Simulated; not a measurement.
# Settings and their price: C(110) slab, H on both faces (210 atoms)

The cell holds 210 atoms: 150 C and 60 H. Cell: a = 12.611 Å, b = 10.701 Å, c = 16.824 Å, α = 90.0°, β = 90.0°, γ = 90.0°. It derives from C (diamond-structure). Diamond-structure C (a = 3.567 Å), (110) slab of 5 atomic planes, 5 x 3 surface cells, H on the broken bonds of both faces, 10 Å of vacuum; displaced by a Gaussian of 0.02 Å. Regions: slab, 150 atoms (150 C); hydrogen, 60 atoms (60 H). Vacuum lies along c.

Geometry: as in the input.

Reference run: Kohn-Sham DFT, PBE+D3(BJ), PAW (set soft_2), plane waves, cutoff 420 eV, Γ point, fixed occupations.

```
r.m.s. force component                           : 0.9967 eV/Å
gap (highest filled to lowest empty level) : 2.107 eV
SCF cycles                                       : 8
time                                             : 82 s on 4 threads of Arm Neoverse V1, shared host
```

**Question.** The same geometry is run again with each of these changes. How far do the results move, and how long does each run take?
- functional revPBE+D3(BJ)
- cutoff 200 eV
- functional LDA (no dispersion)
- support functions low

Differences are against the plane-wave reference (Kohn-Sham DFT, PBE+D3(BJ), PAW (set soft_2), plane waves), whose r.m.s. force component is 0.997 eV/Å. Energies are set beside the reference only for runs with its functional, potentials and electron count. Times are for 4 threads of Arm Neoverse V1, shared host. The reference's time includes grids, which some other runs skip.

| run | Δ force, r.m.s. (meV/Å) | share of r.m.s. force (%) | Δ energy (meV/atom) | Δ gap (eV) | cycles | time | host memory (GiB) |
| --- | --- | --- | --- | --- | --- | --- | --- |
| reference | - | - | - | - | 8 | 82 s | 3.2 |
| functional revPBE+D3(BJ) | 32.7 | 3.28 | - | -0.0796 | 8 | 78 s | 3.2 |
| cutoff 200 eV | 452 | 45.3 | 1214 | -0.570 | 9 | 36 s | 1.3 |
| functional LDA (no dispersion) | 167 | 16.8 | - | 0.0849 | 8 | 75 s | 3.0 |
| support functions low | 4.12 | 0.413 | -3.74 | 0 | 11 | 2.6 min | 4.6 |

Among the changes of functional, dispersion, potentials or spin set against this reference, functional LDA (no dispersion) moves the forces most, by 167 meV/Å r.m.s. (17 %). Among numerical settings the force difference runs from 4.1 meV/Å (support functions low) to 452 meV/Å (cutoff 200 eV). At 210 atoms the run with support functions low takes roughly 1.9 times the time of plane waves (whose run also made extra analyses, so the like-for-like ratio is larger), in 11 SCF cycles against 8. Differences between support functions and plane waves include what basis error the plane-wave run still has. 

[Logs are printed without paths, hosts, clocks, repeated set-up lines and the standing remarks that a program may print on its own settings, such as how far it seeks lower states.]

[Hosts, paths, dates, database ids (printed as entryN), source tags and the programs' standing remarks are cut or masked in the printed files.]
